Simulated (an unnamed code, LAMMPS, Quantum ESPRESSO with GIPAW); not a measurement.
# From local structure to NMR parameters in B14Mg4O25

The model is a borate glass of 43 atoms, B14Mg4O25, relaxed by DFT.

```xyz
43
Lattice="7.6747 0.0591 0.5969 0.0591 8.2541 0.1643 0.5969 0.1643 7.4728" Properties=species:S:1:pos:R:3 pbc="T T T"
B     1.5532    1.0469    3.1557
B     4.4119    3.9696    1.1251
B     4.1059    1.4912    2.2215
B     7.1899    7.4322    1.0319
B     1.5080    5.5527    5.9409
B     0.8712    1.8492    7.7976
B     2.0356    4.4396    0.6793
B     7.6102    7.5559    3.4259
B     3.3118    6.3335    4.5523
B     5.2444    8.1073    4.0250
B     6.0383    6.1560    7.4377
B     3.0565    1.8830    6.3250
B     7.0258    4.8012    5.3487
B     4.5819    8.3221    7.7168
Mg    4.5954    4.1949    5.3808
Mg    7.2798    4.6137    1.9877
Mg    2.2130    3.4676    3.6992
Mg    6.6963    2.2608    3.5762
O     1.6370    5.0136    7.2122
O     0.7566    1.9045    3.8330
O     2.3196    6.5681    5.5122
O     8.1052    0.6122    8.1865
O     3.3302    4.1754    0.2205
O     7.2955    2.5907    1.7470
O     4.9085    7.0165    7.4183
O     2.7499    1.5844    2.7394
O     3.4837    5.0899    4.0603
O     6.5839    7.7450    4.3182
O     3.7994    0.7621    6.6084
O     5.0892    1.1345    3.3574
O     1.6040    4.3587    1.9427
O     7.3114    6.8517    7.4686
O     4.1492    7.3790    4.2471
O     3.3942    2.6998    5.2922
O     0.7087    4.8762    4.9859
O     6.5130    4.1017    4.2784
O     1.1928    8.0168    2.9116
O     7.3144    6.7668    2.2840
O     1.9725    2.2562    7.1010
O     4.3563    0.4876    1.2350
O     4.5310    2.8942    1.9217
O     6.0435    5.3064    6.1795
O     5.4216    4.9243    1.0884
```

Atoms are numbered through the whole cell, in this order.

| atom | surroundings | further | mean bond (Å) | bridge angle (°) |
| --- | --- | --- | --- | --- |
| B1 | B[3] | next 2 B | 1.380 | 141 |
| B2 | B[3] | next 3 B | 1.386 | 130 |
| B3 | B[4] | next 4 B | 1.481 | 142 |
| B4 | B[3] | next 3 B | 1.373 | 136 |
| B5 | B[3] | next 3 B | 1.391 | 132 |
| B6 | B[3] | next 2 B | 1.367 | 156 |
| B7 | B[3] | next 2 B | 1.388 | 131 |
| B8 | B[3] | next 3 B | 1.385 | 125 |
| B9 | B[3] | next 2 B | 1.374 | 142 |
| B10 | B[3] | next 3 B | 1.377 | 137 |
| B11 | B[4] | next 4 B | 1.485 | 130 |
| B12 | B[3] | next 2 B | 1.373 | 147 |
| B13 | B[3] | next 2 B | 1.381 | 135 |
| B14 | B[3] | next 3 B | 1.373 | 144 |
| Mg15 | Mg[5] | - | 2.096 | - |
| Mg16 | Mg[6] | - | 2.176 | - |
| Mg17 | Mg[6] | - | 2.172 | - |
| Mg18 | Mg[4] | - | 1.966 | - |

Q: Estimate the NMR parameters of these atoms (PBE; GIPAW shieldings, PAW field gradients).

Reference lines, from the same functional and files: 11B: δ = (94.1 − σ) / 0.982, zero at BF3·OEt2, fitted to 4 measured sites in BN, Ca(BH4)2, CaB2Si2O8 and Na2Al2B2O7, with a scatter of 0.19 ppm (standard error over the points kept). Those crystals were relaxed in atoms and cell by the unnamed code on the PAW set used for this model (soft_1). The σ that goes into the line is σ_iso plus the shape term of a spherical sample, 7.8 ppm here. No line is used for 25Mg: fewer than four measured compounds were at hand. NaBH4 (an ordered model of a disordered phase, 8 ppm off the line) was left out of the boron fit.

σ_iso holds no macroscopic shape term. C_Q is for 11B and 25Mg.

| atom | σ_iso (ppm) | span (ppm) | δ_iso (ppm) | C_Q (MHz) | η_Q |
| --- | --- | --- | --- | --- | --- |
| B1 | 72.3 | 33.6 | 14.3 | 2.28 | 0.50 |
| B2 | 71.5 | 24.9 | 15.1 | 2.41 | 0.35 |
| B3 | 89.8 | 10.6 | -3.6 | -0.47 | 0.70 |
| B4 | 75.9 | 27.7 | 10.6 | 2.25 | 0.42 |
| B5 | 70.9 | 24.2 | 15.7 | 2.86 | 0.23 |
| B6 | 77.6 | 35.6 | 8.8 | 2.17 | 0.57 |
| B7 | 72.7 | 52.3 | 13.8 | 2.08 | 0.70 |
| B8 | 69.8 | 26.6 | 16.8 | 2.69 | 0.21 |
| B9 | 73.9 | 36.5 | 12.7 | 2.32 | 0.36 |
| B10 | 75.6 | 22.7 | 10.9 | 2.36 | 0.26 |
| B11 | 88.6 | 16.5 | -2.3 | -0.65 | 0.84 |
| B12 | 74.2 | 29.1 | 12.3 | 2.49 | 0.39 |
| B13 | 71.7 | 16.2 | 14.9 | 2.28 | 0.36 |
| B14 | 78.1 | 11.5 | 8.3 | 2.21 | 0.21 |
| Mg15 | 539.7 | 65.9 | - | -16.84 | 0.79 |
| Mg16 | 567.4 | 30.7 | - | 13.38 | 0.40 |
| Mg17 | 568.7 | 35.8 | - | 12.73 | 0.12 |
| Mg18 | 534.1 | 32.9 | - | -10.60 | 0.42 |

Higher coordination shields B: the mean shift drops by 16 ppm for each further neighbour. Planar BO3 has the far larger coupling (P_Q 2.4 against 0.6 MHz), which broadens its line and pulls it towards the narrow BO4 line, the more so the weaker the magnet. Over the 12 sites of class B[3], δ_iso falls with the mean bridging angle, by 0.25 ppm for each degree (correlation -0.76). A cell this small, quenched at 20 K/ps, samples local units but gives no reliable shares of them. Strain and the lack of motion tend to raise the couplings of tetrahedral and modifier sites above measured ones. The response used a single k-point, (¼, ¼, ¼). In tests on three oxide cells of about 25 atoms that left errors of 1 to 3.5 ppm on Si and Al, under 1 ppm on B, Li and H and 5 to 12 ppm on O (r.m.s., against a shifted 2×2×2 mesh); other nuclei were not tested. Spans missed by up to 10 ppm on Si and Al and by tens of ppm on O, so none are given for anions.

Wall times in the study that this comes from, which may hold more runs than are used here (PBE, Mg4B14O25, 43 atoms), on shared hosts:

| program | run | k-mesh | cutoff | hardware | wall time |
| --- | --- | --- | --- | --- | --- |
| unnamed code | SCF and fields at the nuclei | 2×2×2 | 420 eV | 4 threads of Arm Neoverse V2 | 20 s |

Each time is that of one step. Some steps read the files of earlier runs, which need not all be listed here.

[Logs are printed without paths, hosts, clocks, repeated set-up lines and the standing remarks that a program may print on its own settings, such as how far it seeks lower states.]

[Hosts, paths, dates, database ids (printed as entryN), source tags and the programs' standing remarks are cut or masked in the printed files.]

[Where a shifted k mesh is named, it is that of the shielding runs; field gradients and relaxations by the unnamed code can have run on the unshifted mesh.]

[This study's Quantum ESPRESSO runs used a patched development version (8.0dev).]
